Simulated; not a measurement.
**Debugging a many-body input for Te2Pt (1T monolayer)**

What is wrong with this input for Te2Pt (1T monolayer)?

Calculated with an electronic-structure code; G0W0 on PBE, plane waves, PAW; PAW set soft_1.

## (1) The structure

The cell holds 3 atoms: 1 Pt and 2 Te. Its edges and angles: a = 4.027 Å, b = 4.027 Å, c = 28.700 Å, α = 90.0°, β = 90.0°, γ = 120.0°. Vacuum lies along c.

Structure file:

```cif
data_structure
_symmetry_space_group_name_H-M 'P 1'
_symmetry_Int_Tables_number 1
_cell_length_a 4.0267
_cell_length_b 4.0267
_cell_length_c 28.7000
_cell_angle_alpha 90.000
_cell_angle_beta 90.000
_cell_angle_gamma 120.000
_cell_volume 403.01
loop_
_atom_site_label
_atom_site_type_symbol
_atom_site_fract_x
_atom_site_fract_y
_atom_site_fract_z
_atom_site_occupancy
Pt1 Pt 0.00000 0.00000 0.50000 1
Te2 Te 0.33333 0.66667 0.54832 1
Te3 Te 0.66667 0.33333 0.45168 1
```

The structure was relaxed with PBE. The runs that relaxed it are not among those shown. Spin-orbit coupling is left out unless a step names it. The Coulomb interaction is cut off across the vacuum.

## (2) First try

The input, input.yaml:

```yaml
crystal:
  lattice:
    - [4.0267128038, 0.0, 0.0]
    - [-2.0133564019, 3.4872355818, 0.0]
    - [0.0, 0.0, 28.7]
  atoms:
    - { symbol: Pt, position: [0.0, 0.0, 0.5] }
    - { symbol: Te, position: [0.3333333333, 0.6666666667, 0.5483232634] }
    - { symbol: Te, position: [0.6666666667, 0.3333333333, 0.4516767366] }
  periodic: [true, true, false]
kpoints:
  mp_grid: { grid: [3, 3, 1] }
hamiltonian:
  xc: pbe
  pseudopotentials: { kind: paw, paw: { folder: soft_1 } }
scf:
  occupations: { method: fermi_dirac, width: 2.0 }
gw:
  n_empty_bands: 425
  ecut_chi: 60
  qp_bands: [v2, c2]
  qp_kpoints: band_edges
  screening: { model: contour_deformation }
```

The run is started by

```console
$ dft run input.yaml --threads 4 --pin off --max-ram 17510MiB --backend cpu --events-out ev --progress --plain --runs-dir out
```

Numbers of over 12 decimals in the logs are rounded to 6 here.

Log:

```text
band count auto-derived: 187 (N_el = 50.0; filled up to band 25; 30 by the electrons, moments and atoms)
Engine: dft, aarch64-unknown-linux-gnu
Pseudopotentials: kind: paw
Pseudopotential: Pt, paw, valence charge 18, recommended cutoff 420 eV (normal), soft_1/Pt.paw
Pseudopotential: Te, paw, valence charge 16, recommended cutoff 420 eV (normal), soft_1/Te.paw
Functional definition: PBE
  parameter kappa = 0.804
  parameter beta = 0.066725
  exchange = pbe_x(kappa = kappa, mu = beta*pi^2/3)
  correlation = pbe_c(beta = beta)
Crystal: 3 atoms, lattice volume = 403.008 Å³
Basis set: ecut = 420 eV, 7907 PW (Γ)
Bands: 187, of which v1, the nominal top of the filled ones, is band 25 counted from 1 (24 counted from 0)
Symmetry: 12 space group operations
Space group: P-3m1 (ITA 164), of the structure as read, at distance tolerance 7.4e-5 Å
k-points: 3 of 9
Non-local potential: Pt, projectors of the file, l = 0: 3, l = 1: 2, l = 2: 2, l = 3: 1
Non-local potential: Te, projectors of the file, l = 0: 2, l = 1: 2, l = 2: 2, l = 3: 1
PAW form: soft (Blöchl's): semilocal exchange-correlation on the pseudo side does not see the compensation charge
PAW one-centre angular grid: Pt, 590 points (default); XC on 64 Gauss nodes
PAW one-centre angular grid: Te, 590 points (default); XC on 64 Gauss nodes
Initial density: superposition of atomic densities (neutral atoms: chi_scale 0, normalization atom)
Initial wavefunctions: pseudopotential atomic-orbital guess
Functional: x = pbe(κ = 0.804, μ = 0.219515), c = pbe(β = 0.066725)
SCF iter   1: F=—  HF=-26499.795136 eV  |F-HF|=—  |Δ(HF+E_count)|=         —  Δρ=2.99e-2  dr2=1.33e1  ethr=3.10e-3  ⟨swp⟩=13.3  Hψ=4267  notcnv=0
preconditioner: auto → LDOS  [metal: Δε(μ)=1.430 eV  Ē_g=27.236 eV  σ=2.000 eV  W_gap=0.18  n_scr=58 (ndim 8)  ℏωp=8.7 eV  f_vac=0.760  D(μ)=2.26/eV (n_scr^D=8)  β→1.0]
SCF iter   2: F=—  HF=-26498.539890 eV  |F-HF|=—  |Δ(HF+E_count)|=    1.26e0  Δρ=8.86e-3  dr2=1.44e0  ethr=3.10e-3  ⟨swp⟩=2.0  Hψ=679  notcnv=0
SCF iter   3: F=—  HF=-26498.275514 eV  |F-HF|=—  |Δ(HF+E_count)|=   2.64e-1  Δρ=5.53e-3  dr2=2.20e-1  ethr=2.88e-3  ⟨swp⟩=1.3  Hψ=649  notcnv=0
SCF iter   4: F=—  HF=-26498.228826 eV  |F-HF|=—  |Δ(HF+E_count)|=   4.67e-2  Δρ=1.13e-3  dr2=2.29e-2  ethr=4.39e-4  ⟨swp⟩=1.7  Hψ=776  notcnv=0
SCF iter   5: F=—  HF=-26498.226564 eV  |F-HF|=—  |Δ(HF+E_count)|=   2.26e-3  Δρ=4.02e-4  dr2=3.12e-3  ethr=4.59e-5  ⟨swp⟩=2.3  Hψ=876  notcnv=0
SCF iter   6: F=—  HF=-26498.225963 eV  |F-HF|=—  |Δ(HF+E_count)|=   6.00e-4  Δρ=1.43e-4  dr2=9.19e-5  ethr=6.24e-6  ⟨swp⟩=3.3  Hψ=1075  notcnv=0
SCF iter   7: F=—  HF=-26498.225975 eV  |F-HF|=—  |Δ(HF+E_count)|=   1.18e-5  Δρ=4.40e-5  dr2=8.28e-6  ethr=1.84e-7  ⟨swp⟩=4.3  Hψ=1020  notcnv=0
SCF iter   8: F=—  HF=-26498.225975 eV  |F-HF|=—  |Δ(HF+E_count)|=   5.20e-8  Δρ=1.16e-5  dr2=9.32e-7  ethr=1.66e-8  ⟨swp⟩=4.3  Hψ=1036  notcnv=0
SCF iter   9: F=—  HF=-26498.225974 eV  |F-HF|=—  |Δ(HF+E_count)|=   1.18e-6  Δρ=1.49e-6  dr2=1.41e-7  ethr=1.86e-9  ⟨swp⟩=3.7  Hψ=1150  notcnv=0
SCF iter  10: F=-26498.225974 eV  HF=-26498.225974 eV  |F-HF|=2.33e-10  |Δ(HF+E_count)|=   1.58e-7  Δρ=6.45e-7  dr2=1.18e-9  ethr=2.00e-10  ⟨swp⟩=26.3  Hψ=5691  notcnv=0
Error: refused after 10 iterations: slab_electrons_in_vacuum = 1.39e-3 (threshold 1.00e-6); electrons that its smearing lays highest leave the slab for the vacuum on both its sides, from a quarter of the vector that does not repeat out to the cut: the least energy of a wave there at their k-point stands 19.0 eV under their level, and 1.39e-3 e/Å² of theirs stand a quarter out or further, so that the energy and levels can hang on that vector's length. Under a cutoff below the recommended one the basis itself can leave a density there or draw electrons out: first raise basis.ecutwfc. Narrow scf.occupations.width, or fill by another scf.occupations.method. [rest of the remark cut]
```

The job ended after 9.3 s (4 threads of Arm Neoverse V1, shared host; peak memory 0.81 GiB).

Q: What is the fault?

Residual by cycle:

cycle, log10 residual and a bar from the least value:
```
        1        1.1 ##############################
        2        0.2 ###########################
        3       -0.7 #########################
        4       -1.6 ######################
        5       -2.5 ###################
        6       -4.0 ###############
        7       -5.1 ###########
        8       -6.0 #########
        9       -6.9 ######
       10       -8.9
```

The run ended with an error.

After 10 cycles the residual stands at 1.2e-9.

The program's message: “Error: refused after 10 iterations: slab_electrons_in_vacuum = 1.39e-3 (threshold 1.00e-6); electrons that its smearing lays highest leave the slab for the vacuum on both its sides, from a quarter of …”

The fault: smeared occupations of electronvolts. A wide smearing fills conduction states and empties valence ones, so the start is no longer the insulator.

## (3) A better input

G0W0 replaces the xc potential by the self-energy, built once from these orbitals. Only a window of levels is corrected, while the sums run over the empty bands that the input names. This step takes PAW set soft_1 files.

input.yaml: that of step 2 with these lines changed.

```diff
@@ -16,6 +16,6 @@
 scf:
-  occupations: { method: fermi_dirac, width: 2.0 }
+  occupations: { method: fixed }
 gw:
-  n_empty_bands: 425
-  ecut_chi: 60
+  n_empty_bands: 363
+  ecut_chi: 54.0
   qp_bands: [v2, c2]
```

Log:

```text
[...]
Crystal: 3 atoms, lattice volume = 403.008 Å³
Basis set: ecut = 420 eV, 7907 PW (Γ)
Bands: 30, of which v1, the nominal top of the filled ones, is band 25 counted from 1 (24 counted from 0)
[... 1 set-up line as in the run before ...]
[...]
k-points: 3 of 9
[...]
SCF iter   1: F=—  HF=-26486.455057 eV  |F-HF|=—  |Δ(HF+E_count)|=         —  Δρ=2.45e-2  dr2=2.26e0  ethr=3.10e-3  ⟨swp⟩=6.7  Hψ=432  notcnv=0  defer=7
[...]
SCF iter   8: F=-26486.010003 eV  HF=-26486.010003 eV  |F-HF|=1.09e-8  |Δ(HF+E_count)|=   1.56e-6  Δρ=4.22e-6  dr2=8.84e-8  ethr=2.00e-10  ⟨swp⟩=21.3  Hψ=594  notcnv=0
SCF 1 converged in 8 iterations: F = -26486.010003 eV  dr2 = 8.84e-8
[...]
NSCF: frozen V_eff on 3 k-points
G₀W₀ screening: q 1/3
[... further progress lines ...]
[...]
SCF converged after 8 iterations
Free energy (F): -26486.010003 eV
[...]
ik  band        ε_KS         Σx   Σc(E_QP)       V_xc       Z   E_QP_lin       E_QP  E_QP is
     0    24     -4.6057   -16.2651     1.0233   -15.0392  0.7402    -4.8092    -4.8083  root
     0    25     -4.6057   -16.2651     1.0233   -15.0392  0.7402    -4.8092    -4.8083  root
     0    26     -2.2780   -16.0378    -2.5313   -19.2808  0.7271    -1.5474    -1.5663  root
     0    27     -2.2780   -16.0378    -2.5313   -19.2808  0.7271    -1.5474    -1.5663  root
     1    24     -5.8690   -18.9192     2.0440   -16.5954  0.7242    -6.1516    -6.1488  root
     1    25     -5.5458   -17.1137     1.5447   -15.2767  0.7275    -5.8409    -5.8380  root
     1    26     -3.4422   -14.5576    -2.5075   -17.6583  0.7328    -2.8373    -2.8490  root
     1    27     -2.5949   -14.9352    -2.6706   -18.2673  0.7172    -1.9236    -1.9334  root
     2    24     -6.2624   -23.5171     3.1472   -20.1223  0.7071    -6.5123    -6.5100  root
     2    25     -6.2624   -23.5171     3.1472   -20.1223  0.7071    -6.5123    -6.5100  root
     2    26     -3.5353   -14.0320    -2.5725   -17.1780  0.7338    -2.9518    -2.9618  root
     2    27     -3.5353   -14.0320    -2.5725   -17.1780  0.7338    -2.9518    -2.9618  root
[key lines of the parts left out:]
Fermi energy:    -4.605736 eV
```

It took 35 s on 4 threads; peak memory 1.8 GiB.

Numbers from this step:

* bands summed: 388
* plane waves in the screening matrix: 389
* q-points in the mesh: 9
* G0W0 gap on the mesh: 1.846 eV
* k of the valence top: 0, 0, 0
* k of the conduction bottom: 0.3333, 0.3333, 0
* starting gap on the mesh: 1.070 eV
* Z at the valence top: 0.7402
* Z at the conduction bottom: 0.7338
* least direct G0W0 gap on the computed points: 2.989 eV

The gap on the mesh goes from 1.07 eV to 1.85 eV, a correction of +0.78 eV. Between the two edge states, bare exchange in place of the xc potential would open the gap by 4.37 eV, and correlation takes back 3.60 eV.

## (4) What came out

| Property | Result |
| --- | --- |
| first try | crashed after 9.3 s |
| better run | G0W0 gap on the mesh 1.85 eV (3×3×1 mesh, 363 empty bands, screening to 54 eV, PAW set soft_1 files) |

**Reading.** The second run differs in: empty bands, screening cutoff (eV) and smearing (eV). Bands and cutoff are finite, so the gap is not at the basis limit. The miss can reach some tenths of an eV and take either sign; the mesh is an error of its own. The mesh in the plane is coarse for a sheet; gap and any exciton binding can still move on denser ones. The runs have no spin polarisation. For a closed low-spin shell that is the natural state; where a d or f shell is open it is a constraint, and the gap is then not the crystal's own. With d states at the gap, one-shot GW leans hard on its start. The many-body steps are scalar-relativistic: spin-orbit coupling is not in them.

[Paths, hosts, dates, memory and timing lines, banners, echoed tables and standing remarks are left out of the program output.]

[Logs are printed without paths, hosts, clocks, repeated set-up lines and the standing remarks that a program may print on its own settings, such as how far it seeks lower states.]

[Runs of the session that timed out or met a known fault of the program may be left out.]

[Cells called generated may have been cut or substituted from an entry of the Crystallography Open Database or the Materials Project.]

[Hosts, paths, dates, database ids (printed as entryN), source tags and the programs' standing remarks are cut or masked in the printed files.]
